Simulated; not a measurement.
# Simulated STM of Ir(100)-(3x1)-Tl surface alloy, part 2 of 3

Wanted: filled- and empty-state images of Ir(100)-(3x1)-Tl surface alloy.

Plane-wave DFT, PBE-D3(BJ), built-in PAW (the session's first sound run).

So far, work function, upper face (eV): step 2 (relaxing the slab) 4.67.

## Step 3: Images and spectra

This step: plane-wave DFT, PBE-D3(BJ), built-in PAW; Tersoff-Hamann images.

In the Tersoff-Hamann model the current follows the density of the states between the Fermi level and the bias, at the tip's place. That density is a faint tail, so the mesh is dense, empty bands are added and converged tightly, and narrow windows give the spectrum.

input.yaml

```yaml
crystal:
  lattice:
    - [8.1458701193, 0.0, 0.0]
    - [0.0, 2.7152900398, 0.0]
    - [0.0, 0.0, 23.124]
  atoms:
    - { symbol: Ir, position: [0.1666666667, 0.5, 0.3675834631] }
    - { symbol: Ir, position: [0.5000000017, 0.5, 0.3675834631] }
    - { symbol: Ir, position: [0.8333333317, 0.5, 0.3675834631] }
    - { symbol: Ir, position: [1.7e-09, 0.0, 0.4506140806] }
    - { symbol: Ir, position: [0.3333333317, 0.0, 0.4506140806] }
    - { symbol: Ir, position: [0.6666666667, 0.0, 0.4506140806] }
    - { symbol: Ir, position: [0.1666666667, 0.5, 0.5333539408] }
    - { symbol: Ir, position: [0.5038310187, 0.5, 0.5339361432] }
    - { symbol: Ir, position: [0.8295023146, 0.5, 0.5339361432] }
    - { symbol: Ir, position: [0.0016166063, 0.0, 0.6129497592] }
    - { symbol: Ir, position: [0.3317167271, 0.0, 0.6129497592] }
    - { symbol: Tl, position: [0.6666666667, 0.0, 0.648650704] }
kpoints:
  mp_grid: { grid: [8, 22, 1] }
hamiltonian:
  xc: pbe
  dispersion: d3bj
scf:
  occupations: { method: fermi_dirac, width: 0.05 }
  convergence: { dr2_threshold: 1.0e-09 }
  n_extra_bands: 25
efield:
  axis: 3
  dipole_correction: true
  ramp_position: 0.97
  ramp_width: 0.06
output:
  band_densities:
    - { e_range: [-0.05, 0] }
    - { e_range: [-0.4, 0] }
    - { e_range: [-1.2, 0] }
    - { e_range: [0, 0.05] }
    - { e_range: [0, 0.4] }
    - { e_range: [0, 1.2] }
    - { e_range: [-2.0, -1.8] }
    - { e_range: [-1.8, -1.6] }
    - { e_range: [-1.6, -1.4] }
    - { e_range: [-1.4, -1.2] }
    - { e_range: [-1.2, -1.0] }
    - { e_range: [-1.0, -0.8] }
    - { e_range: [-0.8, -0.6] }
    - { e_range: [-0.6, -0.4] }
    - { e_range: [-0.4, -0.2] }
    - { e_range: [-0.2, 0.0] }
    - { e_range: [0.0, 0.2] }
    - { e_range: [0.2, 0.4] }
    - { e_range: [0.4, 0.6] }
    - { e_range: [0.6, 0.8] }
    - { e_range: [0.8, 1.0] }
    - { e_range: [1.0, 1.2] }
    - { e_range: [1.2, 1.4] }
    - { e_range: [1.4, 1.6] }
    - { e_range: [1.6, 1.8] }
    - { e_range: [1.8, 2.0] }
  band_residual_tolerance: 0.0001
  dos: { projected: true, e_range: [-5, 4] }
  write_potential: true
  write_density: true
  volumetric_format: npy
```

Launch:

```bash
$ dft run input.yaml --threads 4 --pin off --max-ram 6144MiB --backend cpu --events-out ev --progress --plain --runs-dir out
```

Numbers of over 12 decimals in the logs are rounded to 6 here.

Output:

```text
[...]
Crystal: 12 atoms, lattice volume = 511.466 Å³
Basis set: ecut = 420 eV, 10099 PW (Γ)
Bands: 125, of which v1, the nominal top of the filled ones, is band 100 counted from 1 (99 counted from 0)
Symmetry: 4 space group operations
[...]
k-points: 60 of 176
[...]
SCF iter   1: F=—  HF=-142731.255054 eV  |F-HF|=—  |Δ(HF+E_count)|=         —  Δρ=8.45e-3  dr2=2.19e0  ethr=1.77e-3  p=0.115 e·Å  D=4.07e-2 V/Å  ΔV_dip=-0.94 eV  dr2_dipole=5.37e-3  V_vac-E_F(+/−)=4.28/5.22 eV  ⟨swp⟩=7.7  Hψ=31404  notcnv=0  defer=389
[...]
SCF iter  11: F=-142731.166849 eV  HF=-142731.166849 eV  |F-HF|=2.62e-10  |Δ(HF+E_count)|=   1.01e-8  Δρ=2.52e-7  dr2=7.39e-10  ethr=1.00e-12  p=0.104 e·Å  D=3.68e-2 V/Å  ΔV_dip=-0.85 eV  dr2_dipole=3.76e-11  V_vac-E_F(+/−)=4.69/5.54 eV  ⟨swp⟩=22.5  Hψ=32613  notcnv=0
SCF 1 converged in 11 iterations: F = -142731.166849 eV  dr2 = 7.39e-10
[...]
NSCF: frozen V_eff on 16 k-points
efield: sawtooth ramp at fractional position 0.9700 (kept from the solve that this one continues, or follows in the run), width 0.0600; the density the first Hamiltonian is built on has a dipole p = 0.104 e·Å; the dipole correction subtracts the counter field D = 3.68e-2 V/Å, which shifts the + side's vacuum level by -0.85 eV against the − side's; the planar-averaged density in the ramp window peaks in size at 3.0e-6 e/Å³
WARN: The output density's exchange-correlation potential varies sharply where the density is thin. Do not read a vacuum level from v_tot or v_xc, or from such a field of the output density. On a cell that repeats whose density bears no net charge and no dipole along the vacuum's axis use v_es (v_loc + v_h of the components); under efield.dipole_correction with no amplitude use v_es + v_field, which holds any externa [...]
SCF converged after 11 iterations
Free energy (F): -142731.166849 eV
[...]
Internal energy: -142731.054095 eV  (E = F + TS)
E sigma→0 (E₀):  -142731.110472 eV
Entropy (-TS):   -0.112754 eV (-9.396 meV/atom)
Fermi energy:    5.058840 eV
Dipole field:    D = 0.036773 V/Å  (p = 0.103940 e·Å, saw-weighted, corrected)
Work function:   Φ+ = 4.6869 eV   Φ− = 5.5373 eV
[...]
--- Band table (eV; the first three rows and the last of 60) ---
  k-point 0: bands = [... 96 lower, 4.3546, 4.6207, 4.7338, 4.8347, 4.9682, 5.0982, 5.2532, 5.3484, ... 21 higher]
  k-point 1: bands = [... 96 lower, 4.4419, 4.6836, 4.7450, 4.8651, 4.9099, 5.0152, 5.0804, 5.3389, ... 21 higher]
  k-point 2: bands = [... 96 lower, 4.4318, 4.4651, 4.6619, 4.7606, 4.8427, 5.0468, 5.1217, 5.2146, ... 21 higher]
  k-point 59: bands = [... 96 lower, 5.5071, 5.6002, 5.7972, 5.8135, 5.8937, 6.0669, 6.6059, 6.6910, ... 21 higher]
--- Band densities, each state counted as filled ---
  window                                       electrons  max residual (eV)  cut levels
  e_range: [-0.05, 0]                           0.829545             4.6e-6           0
  e_range: [-0.4, 0]                            6.465909             4.6e-6           0
  e_range: [-1.2, 0]                           18.727273             4.6e-6           0
  e_range: [0, 0.05]                            0.477273             7.0e-6           0
  e_range: [0, 0.4]                             5.250000             3.6e-5           0
  e_range: [0, 1.2]                            16.965909             4.0e-5           0
  e_range: [-2, -1.8]                           3.500000             1.6e-6           0
  e_range: [-1.8, -1.6]                         3.011364             1.4e-6           0
  e_range: [-1.6, -1.4]                         3.034091             1.5e-6           0
  e_range: [-1.4, -1.2]                         2.647727             1.4e-6           0
  e_range: [-1.2, -1]                           3.102273             1.6e-6           0
  e_range: [-1, -0.8]                           3.227273             1.7e-6           0
  e_range: [-0.8, -0.6]                         2.840909             1.4e-6           0
  e_range: [-0.6, -0.4]                         3.090909             2.3e-6           0
  e_range: [-0.4, -0.2]                         3.363636             2.6e-6           0
  e_range: [-0.2, 0]                            3.102273             4.6e-6           0
  e_range: [0, 0.2]                             2.443182             3.5e-5           0
  e_range: [0.2, 0.4]                           2.806818             3.6e-5           0
  e_range: [0.4, 0.6]                           2.806818             4.0e-5           0
  e_range: [0.6, 0.8]                           2.829545             3.5e-5           0
  e_range: [0.8, 1]                             2.738636             3.3e-5           0
  e_range: [1, 1.2]                             3.340909             3.3e-5           0
  e_range: [1.2, 1.4]                           1.511364             3.2e-5           0
  e_range: [1.4, 1.6]                           1.125000             3.0e-5           0
  e_range: [1.6, 1.8]                           0.943182             3.5e-5           0
  e_range: [1.8, 2]                             0.727273             3.3e-5           0
```

Wall time 3.4 min (4 threads of Arm Neoverse V2, shared host); peak memory 4.1 GiB.

Reading the cycles: dr2 is the Hartree energy of the density residual (eV), the measure of convergence; HF is the Harris–Foulkes estimate of the energy, which meets the free energy F at convergence.

Numbers from this step:

```
energy at zero smearing        : -142731.1105 eV
work function, upper face      : 4.687 eV
work function, lower face      : 5.537 eV
dipole along the normal        : 0.1039 e·Å
decay constant at -0.05 V      : 1.221 Å⁻¹
decay constant at -0.4 V       : 1.191 Å⁻¹
decay constant at -1.2 V       : 1.227 Å⁻¹
decay constant at +0.05 V      : 1.132 Å⁻¹
decay constant at +0.4 V       : 1.173 Å⁻¹
decay constant at +1.2 V       : 1.113 Å⁻¹
step between the vacuum levels : -0.8503 eV
```

Tip height over the top atom over a1 and a2. Constant current at the density 6.270e-06 e/Å^3, sample bias +0.05 V.

Ten even steps from '0' (2.19 Å) to '9' (3.38 Å):
```
443221223445567789999999877655
443221223445567789999999877655
443211123445567789999999877655
433211123345567789999999877655
433211123345566788999998876655
432210122344566788999998876654
432100012344566788999998876654
432100012344556788999998876554
432100012344556778899988776554
432100012344556778899988776554
432100012344556778899988776554
432100012344556788999998876554
432100012344566788999998876654
432210122344566788999998876654
433211123345566788999998876655
433211123345567789999999877655
443211123445567789999999877655
443221223445567789999999877655
443221223445567789999999877655
443221223445567789999999877655
```
Columns: a1 from 0 to 0.967; rows upwards: a2 from 0 to 0.95.

Tip height over the top atom over a1 and a2. Constant current at the density 1.930e-04 e/Å^3, sample bias +1.2 V.

Values in Å, 12 rows by 16 columns, each cell a mean:
```
2.76 2.71 2.68 2.68 2.72 2.77 2.82 2.92 3.11 3.26 3.34 3.34 3.24 3.08 2.91 2.81
2.75 2.70 2.66 2.67 2.71 2.75 2.80 2.91 3.10 3.26 3.34 3.33 3.24 3.07 2.90 2.80
2.73 2.68 2.64 2.65 2.69 2.73 2.79 2.90 3.09 3.25 3.33 3.33 3.23 3.06 2.88 2.78
2.70 2.66 2.62 2.62 2.66 2.71 2.76 2.88 3.08 3.24 3.32 3.32 3.22 3.05 2.86 2.75
2.68 2.64 2.60 2.60 2.64 2.69 2.74 2.87 3.07 3.23 3.32 3.31 3.21 3.04 2.85 2.74
2.67 2.63 2.59 2.59 2.63 2.68 2.73 2.86 3.06 3.23 3.32 3.31 3.21 3.03 2.84 2.73
2.68 2.63 2.59 2.59 2.64 2.69 2.74 2.86 3.07 3.23 3.32 3.31 3.21 3.04 2.84 2.73
2.70 2.65 2.61 2.61 2.66 2.70 2.75 2.87 3.07 3.24 3.32 3.32 3.22 3.05 2.86 2.75
2.72 2.67 2.63 2.63 2.68 2.72 2.77 2.89 3.09 3.25 3.33 3.32 3.23 3.06 2.87 2.77
2.74 2.69 2.66 2.66 2.70 2.75 2.80 2.91 3.10 3.26 3.34 3.33 3.24 3.07 2.89 2.79
2.76 2.71 2.67 2.68 2.72 2.76 2.81 2.92 3.11 3.26 3.34 3.33 3.24 3.08 2.91 2.80
2.76 2.72 2.68 2.68 2.72 2.77 2.82 2.93 3.11 3.26 3.34 3.34 3.25 3.08 2.91 2.81
```
Columns: a1 from 0 to 0.967; rows upwards: a2 from 0 to 0.95.

Tip height over the top atom over a1 and a2. Constant current at the density 7.477e-06 e/Å^3, sample bias -0.05 V.

Ten even steps from '_' (2.51 Å) to '@' (3.31 Å):
```
==----::::::::::----====++****##%%@@@@@@@@@@@@@@%%##****++==
==----::::..::::----====++++**##%%%%@@@@@@@@@@%%%%##**++++==
==----::......::----====++++**##%%%%@@@@@@@@@@%%%%##**++++==
==--::::......::::--====++++**##%%%%@@@@@@@@@@%%%%##**++++==
----::::......::::----==++++**####%%@@@@@@@@@@%%####**++++==
----::....__....::----====++****##%%%%@@@@@@%%%%##****++====
----::..______..::----====++****##%%%%@@@@@@%%%%##****++====
--::::..______..::::--====++++**##%%%%%%@@%%%%%%##**++++====
--::....______....::----==++++**##%%%%%%@@%%%%%%##**++++==--
--::....______....::----==++++**##%%%%%%%%%%%%%%##**++++==--
--::....______....::----==++++**##%%%%%%@@%%%%%%##**++++==--
--::::..______..::::--====++++**##%%%%%%@@%%%%%%##**++++====
----::..______..::----====++****##%%%%@@@@@@%%%%##****++====
----::....__....::----====++****##%%%%@@@@@@%%%%##****++====
----::::......::::----==++++**####%%@@@@@@@@@@%%####**++++==
==--::::......::::--====++++**##%%%%@@@@@@@@@@%%%%##**++++==
==----::......::----====++++**##%%%%@@@@@@@@@@%%%%##**++++==
==----::::..::::----====++++**##%%%%@@@@@@@@@@%%%%##**++++==
==----::::::::::----====++****##%%@@@@@@@@@@@@@@%%##****++==
==----::::::::::----====++****##%%@@@@@@@@@@@@@@%%##****++==
```
Columns: a1 from 0 to 0.967; rows upwards: a2 from 0 to 0.95.

Tip height over the top atom over a1 and a2. Constant current at the density 4.719e-07 e/Å^3, sample bias -0.4 V.

Ten even steps from '_' (4.79 Å) to '@' (5.15 Å):
```
--::..__________..::--==++****##%%@@@@@@@@@@@@@@%%##****++==
--::..__________..::--==++****##%%@@@@@@@@@@@@@@%%##****++==
--::..__________..::--==++****##%%@@@@@@@@@@@@@@%%##****++==
--::..__________..::--==++****##%%@@@@@@@@@@@@@@%%##****++==
--::..__________..::--==++++**##%%@@@@@@@@@@@@@@%%##**++++==
--::..__________..::--==++++**##%%@@@@@@@@@@@@@@%%##**++++==
--::..__________..::--==++++**##%%%%@@@@@@@@@@%%%%##**++++==
--::..__________..::--====++**##%%%%@@@@@@@@@@%%%%##**++====
--::..__________..::--====++**##%%%%@@@@@@@@@@%%%%##**++====
--::..__________..::--====++**##%%%%@@@@@@@@@@%%%%##**++====
--::..__________..::--====++**##%%%%@@@@@@@@@@%%%%##**++====
--::..__________..::--====++**##%%%%@@@@@@@@@@%%%%##**++====
--::..__________..::--==++++**##%%%%@@@@@@@@@@%%%%##**++++==
--::..__________..::--==++++**##%%@@@@@@@@@@@@@@%%##**++++==
--::..__________..::--==++++**##%%@@@@@@@@@@@@@@%%##**++++==
--::..__________..::--==++****##%%@@@@@@@@@@@@@@%%##****++==
--::..__________..::--==++****##%%@@@@@@@@@@@@@@%%##****++==
--::..__________..::--==++****##%%@@@@@@@@@@@@@@%%##****++==
--::..__________..::--==++****##%%@@@@@@@@@@@@@@%%##****++==
--::..__________..::--==++****##%%@@@@@@@@@@@@@@%%##****++==
```
Columns: a1 from 0 to 0.967; rows upwards: a2 from 0 to 0.95.

Density over a1 and a2. Constant height 5 Å over the top atom, sample bias -0.4 V.

Values in units of 1e-7 e/Å³, 12 rows by 16 columns, each cell a mean:
```
3.6 3.2 3.0 3.0 3.3 3.7 4.3 5.0 5.8 6.4 6.8 6.7 6.3 5.7 4.9 4.3
3.6 3.2 3.0 3.0 3.2 3.7 4.3 5.0 5.8 6.4 6.8 6.7 6.3 5.7 4.9 4.2
3.6 3.2 2.9 3.0 3.2 3.7 4.3 5.0 5.7 6.4 6.7 6.7 6.3 5.6 4.9 4.2
3.6 3.2 2.9 3.0 3.2 3.7 4.3 5.0 5.7 6.3 6.7 6.7 6.3 5.6 4.9 4.2
3.6 3.2 2.9 2.9 3.2 3.7 4.3 4.9 5.7 6.3 6.7 6.7 6.2 5.6 4.9 4.2
3.6 3.2 2.9 2.9 3.2 3.7 4.3 4.9 5.7 6.3 6.7 6.6 6.2 5.6 4.9 4.2
3.6 3.2 2.9 2.9 3.2 3.7 4.3 4.9 5.7 6.3 6.7 6.7 6.2 5.6 4.9 4.2
3.6 3.2 2.9 2.9 3.2 3.7 4.3 5.0 5.7 6.3 6.7 6.7 6.3 5.6 4.9 4.2
3.6 3.2 2.9 3.0 3.2 3.7 4.3 5.0 5.7 6.4 6.7 6.7 6.3 5.6 4.9 4.2
3.6 3.2 3.0 3.0 3.2 3.7 4.3 5.0 5.8 6.4 6.8 6.7 6.3 5.6 4.9 4.2
3.6 3.2 3.0 3.0 3.3 3.7 4.3 5.0 5.8 6.4 6.8 6.7 6.3 5.7 4.9 4.2
3.6 3.2 3.0 3.0 3.3 3.7 4.3 5.0 5.8 6.4 6.8 6.8 6.3 5.7 4.9 4.3
```
Columns: a1 from 0 to 0.967; rows upwards: a2 from 0 to 0.95.

Table of local density of states 4 A over the top atom by energy, zero at the Fermi level; values in e/(Å³ eV):

| energy (eV) | mean over the cell | over Tl (atom 12) | over Ir (atom 10) |
| --- | --- | --- | --- |
| -1.90 | 4.8e-6 | 1.1e-5 | 2.3e-6 |
| -1.70 | 4.8e-6 | 9.9e-6 | 2.7e-6 |
| -1.50 | 7.4e-6 | 1.6e-5 | 4.0e-6 |
| -1.30 | 4.8e-6 | 1.0e-5 | 2.6e-6 |
| -1.10 | 8.7e-6 | 9.0e-6 | 9.1e-6 |
| -0.90 | 9.7e-6 | 1.5e-5 | 7.9e-6 |
| -0.70 | 1.1e-5 | 1.9e-5 | 7.5e-6 |
| -0.50 | 1.0e-5 | 1.7e-5 | 8.0e-6 |
| -0.30 | 1.2e-5 | 1.7e-5 | 1.0e-5 |
| -0.10 | 1.4e-5 | 2.4e-5 | 1.1e-5 |
| -0.03 | 1.3e-5 | 2.5e-5 | 8.8e-6 |
| 0.03 | 1.3e-5 | 2.9e-5 | 7.4e-6 |
| 0.10 | 1.0e-5 | 2.1e-5 | 6.4e-6 |
| 0.30 | 1.9e-5 | 4.5e-5 | 8.7e-6 |
| 0.50 | 1.8e-5 | 2.9e-5 | 1.4e-5 |
| 0.70 | 1.6e-5 | 1.8e-5 | 1.6e-5 |
| 0.90 | 1.5e-5 | 3.7e-5 | 6.8e-6 |
| 1.10 | 2.7e-5 | 5.9e-5 | 1.4e-5 |
| 1.30 | 2.8e-5 | 6.1e-5 | 1.4e-5 |
| 1.50 | 2.1e-5 | 3.5e-5 | 1.5e-5 |
| 1.70 | 6.3e-5 | 1.3e-4 | 3.4e-5 |
| 1.90 | 7.8e-5 | 1.6e-4 | 4.2e-5 |

States from -1.2 to 0 eV. The planar mean of the window's density by height over the top atom:

| height over the top atom (Å) | planar mean of the window's density (e/Å³) |
| --- | --- |
| 1.50 | 0.00488 |
| 1.75 | 0.00281 |
| 2.00 | 0.00159 |
| 2.25 | 8.9e-4 |
| 2.50 | 4.9e-4 |
| 2.75 | 2.7e-4 |
| 3.00 | 1.5e-4 |
| 3.25 | 8.2e-5 |
| 3.50 | 4.5e-5 |
| 3.75 | 2.4e-5 |
| 4.00 | 1.3e-5 |
| 4.25 | 7.1e-6 |
| 4.50 | 3.8e-6 |
| 4.75 | 2.1e-6 |
| 5.00 | 1.1e-6 |
| 5.25 | 6.0e-7 |
| 5.50 | 3.2e-7 |
| 5.75 | 1.7e-7 |
| 6.00 | 9.4e-8 |
| 6.25 | 5.1e-8 |
| 6.50 | 2.8e-8 |
| 6.75 | 1.5e-8 |

Projected DOS per atom over height of the atomic layer and energy from the Fermi level. Layers: Ir3 Ir3 Ir3 Ir2 Tl from below.

Ten even steps from '_' (0.11 states/eV) to '@' (1.90 states/eV), each cell a mean:
```
________::
________--
________::
__..____::
..______::
..........
--------..
####**++..
****++++..
##++==##..
@@++==%%..
%%====%%..
%%==**%%..
%%==++##::
@@====@@::
@@====%%..
**====%%::
%%%%%%%%..
****##++..
++++%%**..
==++++++__
==++==--__
```
Columns: height of the atomic layer (Å) from 8.5 to 15.0 (not evenly spaced); rows upwards: energy from the Fermi level (eV) from -4.97 to 3.92.

Band density in the ca plane at fractional y = 0.000, with atoms of Ir and Tl within 0.2 Å of it.

Ten steps, logarithmic in the rise over the least value, from '0' (0.00 × 1e-2 Å⁻³) to '9' (3.44 × 1e-2 Å⁻³), each cell a mean:
```
11222113788775210279998864210000000000000000
12233222466753222146788653210000000000000000
12344321234431122212466543210000000000000000
12344322233321122222344433210000000000000000
12344322356642122222223333211000000000000000
12233223568864112221112333321000000000000000
11221114788886201111113322321000000000000000
11121114788886201111112322321000000000000000
12222223578864211221113333321000000000000000
12333322356642122222223333211000000000000000
12344322234321122222344433210000000000000000
12344321234421122212466533210000000000000000
12333222456653122135687643210000000000000000
11222113688775210269998764210000000000000000
01111114788886310379999974210000000000000000
11221113577775311258988864210000000000000000
12332212356643223236776653210000000000000000
12343221244421234323445543100000000000000000
13343221234421234322445543100000000000000000
12333222356543223235776653210000000000000000
11222112577775211257988864210000000000000000
11111114788886310379999974210000000000000000
```
Columns run along c (16.0 Å, from fractional 0.28 to 0.98 of the cell), rows up along a (8.1 Å). Atoms in or near the plane, at fractional coordinates: Ir at (0.45, 0.00), Ir at (0.45, 0.33), Ir at (0.45, 0.67), Ir at (0.61, 0.00), Ir at (0.61, 0.33), Tl at (0.65, 0.67).

[end of part 2 of 3]

[Logs are printed without paths, hosts, clocks, repeated set-up lines and the standing remarks that a program may print on its own settings, such as how far it seeks lower states.]

[Hosts, paths, dates, database ids (printed as entryN), source tags and the programs' standing remarks are cut or masked in the printed files.]
